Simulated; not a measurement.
# From PBE to G0W0: HfS2 (1T monolayer)

Aim: the quasiparticle gap of HfS2 (1T monolayer), starting from PBE.

Main program and level: unnamed code; PBE, then G0W0 on it, plane waves, PAW.

### 1. The structure

The cell holds 3 atoms: 1 Hf and 2 S. Its edges and angles: a = 3.656 Å, b = 3.656 Å, c = 29.000 Å, α = 90.0°, β = 90.0°, γ = 120.0°. Vacuum lies along c.

Structure file:

```cif
data_structure
_symmetry_space_group_name_H-M 'P 1'
_symmetry_Int_Tables_number 1
_cell_length_a 3.6556
_cell_length_b 3.6556
_cell_length_c 29.0000
_cell_angle_alpha 90.000
_cell_angle_beta 90.000
_cell_angle_gamma 120.000
_cell_volume 335.63
loop_
_atom_site_label
_atom_site_type_symbol
_atom_site_fract_x
_atom_site_fract_y
_atom_site_fract_z
_atom_site_occupancy
Hf1 Hf 0.00000 0.00000 0.50000 1
S2 S 0.33333 0.66667 0.54980 1
S3 S 0.66667 0.33333 0.45020 1
```

The structure was relaxed with PBE. The runs that relaxed it are not among those shown. Spin-orbit coupling is left out unless a step names it. The default PAW set here is soft_2. Its files were made with PBE. The Coulomb interaction is cut off across the vacuum.

### 2. Bands along the symmetry lines

Levels along a band path and on the mesh show where this functional puts the band edges.

This step: DFT, PBE, plane waves, PAW.

Contents of input.yaml:

```yaml
crystal:
  lattice:
    - [3.6556486985, 0.0, 0.0]
    - [-1.8278243492, 3.1658846402, 0.0]
    - [0.0, 0.0, 29.0]
  atoms:
    - { symbol: Hf, position: [0.0, 0.0, 0.5] }
    - { symbol: S, position: [0.3333333333, 0.6666666667, 0.549798938] }
    - { symbol: S, position: [0.6666666667, 0.3333333333, 0.450201062] }
  periodic: [true, true, false]
kpoints:
  mp_grid: { grid: [6, 6, 1] }
  band_path:
    path:
      - [0, 0, 0]
      - [0.5, 0, 0]
      - [0.3333333333333, 0.3333333333333, 0]
      - [0, 0, 0]
    npoints: 10
hamiltonian:
  xc: pbe
scf:
  occupations: { method: fermi_dirac, width: 0.02 }
  n_extra_bands: 5
output:
  eigenvalues: true
  write_density: true
  write_potential: true
  elf: true
  volumetric_format: npy
```

Command:

```console
dft run input.yaml --threads 3 --pin off --max-ram 92160MiB --backend cuda --events-out ev --progress --plain --runs-dir out --devices 1 --max-vram 13GiB  # rebuilt from the run's record
```

Numbers of over 12 decimals in the logs are rounded to 6 here.

Output:

```text
scf.n_extra_bands = 5 over 19 filled bands (N_el = 38.0): the run solves 24 bands
GPUs: using 1 of 1 available (devices: 1).
Engine: dft, x86_64-unknown-linux-gnu
Pseudopotentials: kind: paw
Pseudopotential: Hf, paw, valence charge 26, recommended cutoff 420 eV (normal), Hf.paw
Pseudopotential: S, paw, valence charge 6, recommended cutoff 420 eV (normal), S.paw
Functional definition: PBE
  parameter kappa = 0.804
  parameter beta = 0.066725
  exchange = pbe_x(kappa = kappa, mu = beta*pi^2/3)
  correlation = pbe_c(beta = beta)
device memory: the entry about to start is reckoned to put 3.7 GiB on a device that reports 46.8 GiB free (of which the cap on the GPU budget leaves the run 13.0 GiB)
GPU FFT provider: cuFFT
GPU libraries: cuBLAS 13.8.2, cuFFT 12.4.0, cuSOLVER 12.3.4
Crystal: 3 atoms, lattice volume = 335.627 Å³
Basis set: ecut = 420 eV, 6433 PW (Γ)
Bands: 24, of which v1, the nominal top of the filled ones, is band 19 counted from 1 (18 counted from 0)
Symmetry: 12 space group operations
Space group: P-3m1 (ITA 164), of the structure as read, at distance tolerance 6.9e-5 Å
k-points: 7 of 36
Non-local potential: Hf, projectors of the file, l = 0: 3, l = 1: 2, l = 2: 2, l = 3: 3
Non-local potential: S, projectors of the file, l = 0: 2, l = 1: 2, l = 2: 2
PAW form: soft (Blöchl's): semilocal exchange-correlation on the pseudo side does not see the compensation charge
PAW one-centre angular grid: Hf, 590 points (default); XC on 64 Gauss nodes
PAW one-centre angular grid: S, 110 points (default); XC on 64 Gauss nodes
Initial density: superposition of atomic densities (neutral atoms: chi_scale 0, normalization atom), corrected by the library's trained network
Initial wavefunctions: pseudopotential atomic-orbital guess
GPU buffer pool allocated for 125000 grid points (all kernels)
GPU transforms: local potential and band sums: pruned to the plane-wave sphere, on 25×25×200
Functional: x = pbe(κ = 0.804, μ = 0.219515), c = pbe(β = 0.066725)
SCF iter   1: F=—  HF=-17530.193507 eV  |F-HF|=—  |Δ(HF+E_count)|=         —  Δρ=6.76e-4  dr2=2.13e-3  ethr=1.77e-3  ⟨swp⟩=12.7  Hψ=1203  notcnv=0
preconditioner: auto → none  [insulator: Δε(μ)=1.303 eV  Ē_g=12.167 eV  σ=0.020 eV  W_gap=1.00  n_scr=16 (ndim 8)  ℏωp=11.1 eV  f_vac=0.779  D(μ)=0.00/eV (n_scr^D=0)  ε∞_Penn≈1.8]
SCF iter   2: F=—  HF=-17530.194829 eV  |F-HF|=—  |Δ(HF+E_count)|=   1.32e-3  Δρ=4.37e-4  dr2=1.26e-3  ethr=5.61e-6  ⟨swp⟩=4.1  Hψ=610  notcnv=0  defer=7
SCF iter   3: F=—  HF=-17530.194924 eV  |F-HF|=—  |Δ(HF+E_count)|=   9.48e-5  Δρ=2.42e-4  dr2=2.89e-4  ethr=3.30e-6  ⟨swp⟩=2.4  Hψ=241  notcnv=0  defer=7
SCF iter   4: F=—  HF=-17530.195187 eV  |F-HF|=—  |Δ(HF+E_count)|=   2.63e-4  Δρ=1.16e-4  dr2=3.30e-5  ethr=7.61e-7  ⟨swp⟩=3.1  Hψ=267  notcnv=0  defer=7
SCF iter   5: F=—  HF=-17530.195440 eV  |F-HF|=—  |Δ(HF+E_count)|=   2.53e-4  Δρ=3.28e-5  dr2=4.13e-6  ethr=8.69e-8  ⟨swp⟩=3.6  Hψ=361  notcnv=0  defer=7
SCF iter   6: F=—  HF=-17530.195466 eV  |F-HF|=—  |Δ(HF+E_count)|=   2.62e-5  Δρ=7.03e-6  dr2=9.32e-8  ethr=2.63e-10  ⟨swp⟩=11.3  Hψ=1030  notcnv=0
SCF iter   7: F=-17530.195467 eV  HF=-17530.195467 eV  |F-HF|=1.46e-8  |Δ(HF+E_count)|=   7.80e-7  Δρ=1.79e-6  dr2=1.07e-8  ethr=2.45e-10  ⟨swp⟩=6.1  Hψ=581  notcnv=0
SCF 1 converged in 7 iterations: F = -17530.195467 eV  dr2 = 1.07e-8
  greatest PAW one-centre occupation: 0.999 electrons in one spin orbital (limit 2), on the Hf atom at site 0 (counted from 0), in its partial waves of l = 0
device memory: the entry about to start is reckoned to put 2.5 GiB on a device that reports 38.2 GiB free (of which the cap on the GPU budget leaves the run 13.0 GiB)
NSCF: frozen V_eff on 31 k-points, pencils in batches of 32, up to order 108
WARN: The output density's exchange-correlation potential varies sharply where the density is thin. Do not read a vacuum level from v_tot or v_xc, or from such a field of the output density. On a cell that repeats whose density bears no net charge and no dipole along the vacuum's axis use v_es (v_loc + v_h of the components); under efield.dipole_correction with no amplitude use v_es + v_field, which holds any externa [...]
SCF converged after 7 iterations
Free energy (F): -17530.195467 eV
Harris-Foulkes:  -17530.195467 eV  (|F-HF|=1.46e-8)
Internal energy: -17530.195467 eV  (E = F + TS)
E sigma→0 (E₀):  -17530.195467 eV
Fermi energy:    -5.756208 eV
--- Per-component energies (eV) ---
  E_band       = -791.778075
  E_kinetic    = 632.967536
  E_local      = -75877.926959  (includes V_loc(G=0)·N_el)
  E_nonlocal   = -1187.031123
  E_hartree    = 37332.277370
  E_xc         = -493.534217
  E_vxc        = -440.001982  (∫ρ·V_xc dr)
  E_paw        = -8127.168430  (= ΣΔE_a)
  E_vpaw       = 1415.670732  (= ΣTr[D̂ρ^β])
  E_aug_tail   = 0.000002  (compensation charges beyond the density's cutoff)
  E_ewald      = 30190.220354
  E_smearing   = -0.000000  (= −TS)
  E_closure    = -0.000000  (closes the sum)
  Σ components = -17530.195467   (vs F -17530.195467, Δ=0.00e0)
--- Band table (eV; the first three rows and the last of 7) ---
  k-point 0: bands = [... 15 lower, -9.0126, -7.2259, -6.4099, -6.4099, -4.3422, -4.3422, -3.5891, -1.0935, ... 1 higher]
  k-point 1: bands = [... 15 lower, -8.8665, -7.8826, -6.9796, -6.8451, -4.4572, -3.5880, -3.0743, -1.5264, ... 1 higher]
  k-point 2: bands = [... 15 lower, -8.8475, -8.7324, -7.4418, -7.2303, -4.9243, -2.7063, -2.4555, -0.7303, ... 1 higher]
  k-point 6: bands = [... 15 lower, -9.7717, -8.2092, -8.2092, -8.1413, -3.6401, -2.7858, -2.7858, -0.5124, ... 1 higher]
```

Run time: 7.8 s. Hardware: 1 × NVIDIA H100 80GB HBM3 (shared by 6 runs) with 3 threads of AMD EPYC 7R13 (Zen 3), shared host; peak memory 0.98 GiB.

Reading the cycles: dr2 is the Hartree energy of the density residual (eV), the measure of convergence; HF is the Harris–Foulkes estimate of the energy, which meets the free energy F at convergence.

Numbers from this step:

```yaml
filled_bands: 19
gap: 1.316 eV
valence_top_at: Γ
conduction_bottom_at: M
least_direct_gap: 2.068 eV
cell_height: 29.00 Å
thickness_between_outer_atoms: 2.888 Å
ionisation_potential_top_face: 6.410 eV
electron_affinity_top_face: 5.094 eV
```

Over mesh and path the gap is 1.316 eV, from k = Γ to k = (0.500, 0.000, 0.000). The least direct gap found is 2.068 eV, at k = Γ. The program's warnings for this run: xc potential rough in thin density.

Electronic bands along the path, in eV, zero at the top of the highest nominally filled band:

```csv
point,band 16,band 17,band 18,band 19,band 20,band 21,band 22,band 23
Γ,-2.60,-0.82,0.00,0.00,2.07,2.07,2.82,5.32
halfway,-2.35,-2.33,-0.88,-0.49,1.70,3.32,3.68,5.02
M,-2.37,-2.22,-1.23,-1.05,1.32,4.07,4.11,6.21
halfway,-2.35,-2.18,-1.84,-1.32,2.13,3.82,3.91,5.61
K,-3.36,-1.80,-1.80,-1.73,2.77,3.62,3.62,5.90
halfway,-2.65,-2.09,-1.52,-0.53,2.42,2.68,4.09,5.02
Γ,-2.60,-0.82,0.00,0.00,2.07,2.07,2.82,5.32
```

ELF in the ca plane at fractional y = 0.000, with atoms of Hf within 0.2 Å of it. It is the smooth field of the valence electrons, not physical close to the nuclei.

Ten even steps from '0' (0.00) to '9' (0.83), each cell a mean:
```
00000000000000000000005999820000000000000000
00000000000000000012312688412321000000000000
00000000000000001246763222246653100000000000
00000000000000002578986312489886310000000000
00000000000000013689998523689987420000000000
00000000000000013578997422689986420000000000
00000000000000001367874211368874210000000000
00000000000000000124532455224532000000000000
00000000000000000001114899711110000000000000
00000000000000000000006999820000000000000000
```
Columns run along c (16.0 Å, from fractional 0.20 to 0.75 of the cell), rows up along a (3.7 Å). Atoms in or near the plane, at fractional coordinates: Hf at (0.50, 0.00).

Electrostatic potential energy in the ca plane at fractional y = 0.000, with atoms of Hf within 0.2 Å of it. With pseudopotentials it is smooth inside the atoms' cores, unlike the true potential.

Ten even steps from '0' (-39 eV) to '9' (0 eV), each cell a mean:
```
99999999999999999999862000047999999999999999
99999999999999999999874100268999999999999999
99999999999999999999887545678999999999999999
99999999999999999999888877888899999999999999
99999999999999999998888888888899999999999999
99999999999999999998888888888899999999999999
99999999999999999999887766788999999999999999
99999999999999999999886312478999999999999999
99999999999999999999873000158999999999999999
99999999999999999999861000047999999999999999
```
Columns run along c (16.0 Å, from fractional 0.20 to 0.75 of the cell; values clipped at the 3rd and 97th percentile), rows up along a (3.7 Å). Atoms in or near the plane, at fractional coordinates: Hf at (0.50, 0.00).

### 3. One-shot GW

G0W0 replaces the xc potential by a self-energy built once from the orbitals of the start. Levels are corrected in the window of bands that the input names, at points of the mesh.

This step: G0W0 on PBE, plane waves, PAW.

input.yaml, the sections that differ from step 2:

```yaml
kpoints:
  mp_grid: { grid: [6, 6, 1] }
scf:
  occupations: { method: fixed }
  convergence: { dr2_threshold: 1.0e-10 }
gw:
  n_empty_bands: 879
  ecut_chi: 110.0
  qp_bands: [v2, c2]
  qp_kpoints: band_edges
  screening: { model: contour_deformation }
# crystal, hamiltonian: as in step 2
# output: removed
```

Output:

```text
GPUs: using 1 of 1 available (devices: 1).
[...]
GPU FFT provider: cuFFT
GPU libraries: cuBLAS 13.8.2, cuFFT 12.4.0, cuSOLVER 12.3.4
Crystal: 3 atoms, lattice volume = 335.627 Å³
Basis set: ecut = 420 eV, 6433 PW (Γ)
Bands: 23, of which v1, the nominal top of the filled ones, is band 19 counted from 1 (18 counted from 0)
Symmetry: 12 space group operations
[...]
k-points: 7 of 36
[...]
GPU buffer pool allocated for 125000 grid points (all kernels)
[...]
SCF iter   1: F=—  HF=-17530.193916 eV  |F-HF|=—  |Δ(HF+E_count)|=         —  Δρ=6.61e-4  dr2=1.94e-3  ethr=1.77e-3  ⟨swp⟩=7.3  Hψ=883  notcnv=0  defer=13
[...]
SCF iter   9: F=-17530.195467 eV  HF=-17530.195467 eV  |F-HF|=1.09e-10  |Δ(HF+E_count)|=  8.48e-10  Δρ=5.72e-8  dr2=1.27e-11  ethr=1.00e-12  ⟨swp⟩=14.7  Hψ=904  notcnv=0
SCF 1 converged in 9 iterations: F = -17530.195467 eV  dr2 = 1.27e-11
[...]
NSCF: frozen V_eff on 7 k-points
the band table was solved once the SCF had ended and its energy, with any forces and stress, was formed, with the checks that follow a solve (1110 applications of the Hamiltonian). They found nothing against the state; the energy, forces and stress were not computed again (output.eigenvalues in the input reference)
[...]
G₀W₀ screening: q 1/7
[... further progress lines ...]
SCF converged after 9 iterations
Free energy (F): -17530.195467 eV
[...]
Internal energy: -17530.195467 eV  (E = F + TS)
E sigma→0 (E₀):  -17530.195467 eV
Fermi energy:    -6.409948 eV
[...]
--- Band table (eV; the first three rows and the last of 7) ---
  k-point 0: bands = [... 15 lower, -9.0126, -7.2260, -6.4099, -6.4099, -4.3422, -4.3422, -3.5891, -1.0937]
  k-point 1: bands = [... 15 lower, -8.8665, -7.8827, -6.9797, -6.8451, -4.4572, -3.5880, -3.0743, -1.5265]
  k-point 2: bands = [... 15 lower, -8.8475, -8.7324, -7.4419, -7.2304, -4.9244, -2.7063, -2.4555, -0.7303]
  k-point 6: bands = [... 15 lower, -9.7717, -8.2093, -8.2093, -8.1414, -3.6401, -2.7858, -2.7858, -0.5125]
--- G₀W₀: contour deformation, 7 samples at zero and on the imaginary axis and 2 off it, 36 q-points, 879 empty bands' worth ---
  eigenvalues of the whole cell's RPA ε∞ on this k-mesh (on a slab, of 1 + 4πα/V) = 1.1546, 3.0303, 3.0303; static W/v taken at q = 0 is 0.535696
  gw.qp_kpoints: band_edges: 7 of 7 stored k-points solved, in 1 pass; an edge of the gap read off the rows below is read off those points alone
    ik  band        ε_KS         Σx   Σc(E_QP)       V_xc       Z   E_QP_lin       E_QP  E_QP is
     0    18     -6.4099   -18.5830     1.6022   -16.2665  0.7263    -7.1414    -7.1242  root
     0    19     -6.4099   -18.5830     1.6022   -16.2665  0.7263    -7.1414    -7.1242  root
     0    20     -4.3422   -10.7056    -4.5062   -15.8582  0.7322    -3.6805    -3.6958  root
     0    21     -4.3422   -10.7056    -4.5062   -15.8582  0.7322    -3.6805    -3.6958  root
     1    18     -6.9797   -18.0941     1.5893   -15.7912  0.7221    -7.7114    -7.6932  root
     1    19     -6.8451   -17.8521     1.9596   -15.1237  0.7147    -7.6373    -7.6140  root
     1    20     -4.4572   -10.3685    -4.2814   -15.2541  0.7338    -3.8402    -3.8531  root
     1    21     -3.5880   -11.1632    -4.6769   -16.4701  0.7156    -2.9426    -2.9581  root
     2    18     -7.4419   -18.2988     1.9562   -15.5736  0.7161    -8.2349    -8.2110  root
     2    19     -7.2304   -17.9704     2.0837   -15.1241  0.7076    -8.0184    -7.9930  root
     2    20     -4.9244   -10.0354    -3.9632   -14.5588  0.7377    -4.3539    -4.3642  root
     2    21     -2.7063   -11.3240    -5.3074   -17.3024  0.6993    -2.0165    -2.0353  root
     3    18     -7.6438   -17.9285     2.2980   -14.8348  0.7008    -8.4711    -8.4396  root
     3    19     -7.4601   -18.5429     2.1184   -15.6290  0.7156    -8.2814    -8.2556  root
     3    20     -5.0944   -10.1941    -3.7999   -14.5377  0.7373    -4.5415    -4.5508  root
     3    21     -2.3399   -11.7441    -5.6297   -18.0849  0.6952    -1.6070    -1.6289  root
     4    18     -7.9322   -17.8956     1.9586   -15.2173  0.7058    -8.6759    -8.6520  root
     4    19     -6.9366   -18.1593     2.0205   -15.3795  0.7121    -7.7188    -7.6959  root
     4    20     -3.9897   -10.3345    -4.6110   -15.5616  0.7235    -3.3577    -3.3736  root
     4    21     -3.7342   -10.7148    -4.1891   -15.4720  0.7217    -3.1542    -3.1660  root
     5    18     -8.3198   -18.2402     2.3929   -15.0966  0.6887    -9.0923    -9.0706  root
     5    19     -7.5866   -18.0944     2.2618   -15.0556  0.7024    -8.3928    -8.3636  root
     5    20     -4.2247   -10.5377    -4.1596   -15.2650  0.7276    -3.6448    -3.6571  root
     5    21     -2.8929   -10.8625    -4.9703   -16.4679  0.7077    -2.2373    -2.2579  root
     6    18     -8.2093   -18.3240     2.4778   -15.1210  0.6774    -8.9575    -8.9345  root
     6    19     -8.1414   -18.0896     2.5768   -14.6820  0.6983    -9.0063    -8.9721  root
     6    20     -3.6401   -10.2412    -4.8844   -15.7625  0.7242    -2.9883    -3.0033  root
     6    21     -2.7858   -10.9791    -4.9976   -16.6104  0.7000    -2.1354    -2.1521  root
```

Run time: 91 s. Hardware: 1 × NVIDIA H100 80GB HBM3 (shared by 6 runs) with 3 threads; peak memory 2.9 GiB; 2.3 min of CPU time.

Numbers from this step:

```
bands summed                                    : 898
plane waves in the screening matrix             : 895
q-points in the mesh                            : 36
G0W0 gap over the corrected points              : 2.573 eV
k of the valence top                            : 0, 0, 0
k of the conduction bottom                      : 0, -0.5, 0
starting gap on the mesh                        : 1.316 eV
Z at the valence top                            : 0.7263
Z at the conduction bottom                      : 0.7373
least direct G0W0 gap over the corrected points : 3.428 eV
```

Over all 7 irreducible mesh points the G0W0 gap is 2.573 eV, from k = Γ to k = (0.000, -0.500, 0.000). The PBE gap of this run on the mesh is 1.316 eV. The two states that bound the G0W0 gap lie that far apart at the start, so the correction of the gap is 2.573 − 1.316 = +1.257 eV.

Labels follow the order of the start: v1 is the top filled band, c1 the lowest empty one; levels that stay degenerate share a row, the window can cut a multiplet, doubted levels are not marked in this list, bands outside the window were not corrected, and the list may be a part of the corrected levels. Levels before and after the correction, in eV, zero at the valence-band top of each column:

```
           conduction bottom  valence top
Kohn-Sham               1.32         0.00
     G0W0               2.57         0.00
```

```csv
,level,occupation,energy (eV)
Kohn-Sham,Γ v2-v1,2,0.000
Kohn-Sham,Γ c1-c2,0,2.068
Kohn-Sham,(0 -0.5 0) v2,2,-1.234
Kohn-Sham,(0 -0.5 0) v1,2,-1.050
Kohn-Sham,(0 -0.5 0) c1,0,1.316
Kohn-Sham,(0 -0.5 0) c2,0,4.070
G0W0,Γ v2-v1,2,0.000
G0W0,Γ c1-c2,0,3.428
G0W0,(0 -0.5 0) v2,2,-1.315
G0W0,(0 -0.5 0) v1,2,-1.131
G0W0,(0 -0.5 0) c1,0,2.573
G0W0,(0 -0.5 0) c2,0,5.495
```

The parts of the quasiparticle energy for the two states that bound the G0W0 gap, in eV on the run's own scale (QP = start + Σx + Σc − Vxc, with Σc at the quasiparticle energy):

```
             edge                       k  band   start       Σx      Σc      Vxc      Z      QP
      valence top                       Γ    18  −6.410  −18.583   1.602  −16.267  0.726  −7.124
conduction bottom  (0.000, -0.500, 0.000)    20  −5.094  −10.194  −3.800  −14.538  0.737  −4.551
```

(Part 1 of 2 ends here.)

[Paths, hosts, dates, memory and timing lines, banners, echoed tables and standing remarks are left out of the program output.]

[Logs are printed without paths, hosts, clocks, repeated set-up lines and the standing remarks that a program may print on its own settings, such as how far it seeks lower states.]

[Runs of the session that timed out or met a known fault of the program may be left out.]

[Cells called generated may have been cut or substituted from an entry of the Crystallography Open Database or the Materials Project.]

[Hosts, paths, dates, database ids (printed as entryN), source tags and the programs' standing remarks are cut or masked in the printed files.]
